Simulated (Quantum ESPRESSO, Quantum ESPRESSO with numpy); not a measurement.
Entries from a set of simulations; values are calculated unless marked as measured.

```json
{"subject": "Band extrema and thermoelectric coefficients of CdSiN2 (invented, alpha-NaFeO2 type)", "lattice_ang": [[1.4617, 0.8439, 5.5522], [-1.4617, 0.8439, 5.5522], [0.0, -1.6878, 5.5522]], "atoms": [["Cd", 0.0, 0.0, 0.0], ["Si", 0.5, 0.5, 0.5], ["N", 0.2253, 0.2253, 0.2253], ["N", 0.7747, 0.7747, 0.7747]], "method": "DFT PBE, scalar-relativistic, plane waves, GBRV ultrasoft pseudopotentials", "program": "Quantum ESPRESSO 7.5 and Quantum ESPRESSO with numpy post-processing", "settings_of_one_run": "cutoff 45 Ry, 12×12×12 k-mesh, fixed occupations, SCF threshold 1.00e-11 Ry", "cost": "8 runs, 13 min in all on 4 MPI ranks of Arm Neoverse V2, shared host (the runs of this entry)", "notes": "The structure was built from a prototype and need not be the compound’s stable phase. Semilocal functionals usually give gaps that are too small, and light masses that are too light along with them. Spin–orbit coupling is left out, which can shift and split bands of the heavier elements. The structure was built on a prototype and is not known to exist; its stability against other structures was not tested.", "results": {"gap": "0.933 eV, indirect", "valence_band_maximum": "Γ–S0 at 0.59", "conduction_band_minimum": "Γ", "electron_masses_m": "0.126, 0.267, 0.267", "hole_masses_m": "0.324, 0.996, 1.47", "hole_valleys": "6", "seebeck_coefficient_at_300_k_p_type_1e19_cm_minus3_x_y_z": "423, 423, 422 µV/K"}}
```

[Launcher and loader lines and one remark on files are left out of these logs.]

[Logs are printed without paths, hosts, clocks, repeated set-up lines and the standing remarks that a program may print on its own settings, such as how far it seeks lower states.]

[Hosts, paths, dates, database ids (printed as entryN), source tags and the programs' standing remarks are cut or masked in the printed files.]
